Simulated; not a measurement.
## Hg2C (model cell, started as antifluorite), mode at Γ of 245.9i cm⁻¹, pattern of space group no. 44: energy from the parent against largest atomic shift, fitted and tested on a withheld row

System: Hg2C (model cell, started as antifluorite), mode at Γ of 245.9i cm⁻¹, pattern of space group no. 44, 1 C and 2 Hg in the cell. Cell as run: a = 4.288, b = 4.288, c = 4.288 Å, angles 60.0, 60.0, 60.0°, 3 atoms. From the study “Hg2C (model cell, started as antifluorite): a soft mode frozen in”.

Method: DFT PBE, scalar-relativistic, plane waves, PAW. Settings shared by all rows: cutoff 420 eV, Methfessel-Paxton occupations, smearing width 0.2 eV. Each path keeps the symmetry of its pattern, so a lower phase may lie along a pattern not tried. Spin-orbit coupling is left out, which can matter for the heavy elements here. The starting cell was built on a prototype and not taken from a measurement, so the phase need not exist.

Computed values, one withheld:

```csv
largest atomic shift (Å),energy from the parent (meV/atom)
0,0.00
0.04,-0.72
0.08,-2.85
0.14,?
0.22,-19.14
0.32,-34.92
0.45,-50.14
0.6,-41.99
```

Fit the rows given and predict the energy from the parent at largest atomic shift = 0.14 Å.

**Law.** Measured from the parent, where it is zero, the energy is expanded in even powers of the amplitude, as for a mode whose two signs are alike. In symbols, E = c2 u² + c4 u⁴ + c6 u⁶, with energy from the parent in meV/atom.

**Fit.** Least squares on 6 rows gives c2 = -445.437, c4 = 1059.16 and c6 = -405.093.

```csv
largest atomic shift (Å),computed,fit,computed − fit
0.04,-0.72,-0.710,-0.010
0.08,-2.85,-2.808,-0.042
0.22,-19.14,-19.124,-0.016
0.32,-34.92,-34.942,0.022
0.45,-50.14,-50.133,-0.007
0.6,-41.99,-41.990,0.000
```

The quadratic term is negative, so the parent is unstable along this mode; the fit's minimum lies at u = 0.495 Å, 51.5 meV/atom down.

**Prediction.** At largest atomic shift = 0.14 Å the law predicts -8.327 meV/atom. The computed value is -8.39 meV/atom, 0.063 below the prediction. The row lies between fitted rows, so this is an interpolation. The miss is 3 times the rms residual of the fit, 0.021.

Wall times in the study that this comes from, which may hold more runs than are used here (Hg2C, 3 atoms, cutoff 420 eV), all on 4 threads of Arm Neoverse V2, shared host:

| run | level | k-mesh | q-mesh | runs | wall time |
| --- | --- | --- | --- | --- | --- |
| SCF | PBE | 6×6×6 | – | 1 | 0.35 s |
| cell relaxation | PBE | 6×6×6 | – | 1 | 2.6 s |
| cell relaxation | PBE | 12×12×12 | – | 4 | 2.2 s to 1.7 min each |
| DFPT phonons | PBE | 12×12×12 | – | 1 | 14 s |
| DFPT phonons | PBE | 12×12×12 | 4×4×4 | 1 | 8.2 min |
| SCF | PBE | 12×12×12 | – | 23 | 1 to 6.5 s each |
| cell relaxation | PBE | 10×10×10 | – | 1 | 22 s |
| DFPT phonons | PBE | 10×10×10 | – | 1 | 4.6 min |
| SCF | PBE, spin-orbit | 12×12×12 | – | 2 | 26 to 32 s each |
| cell relaxation | PBE | 15×15×15 | – | 1 | 76 s |
| DFPT phonons | PBE | 15×15×15 | – | 1 | 4.3 min |

[Logs are printed without paths, hosts, clocks, repeated set-up lines and the standing remarks that a program may print on its own settings, such as how far it seeks lower states.]

[Hosts, paths, dates, database ids (printed as entryN), source tags and the programs' standing remarks are cut or masked in the printed files.]
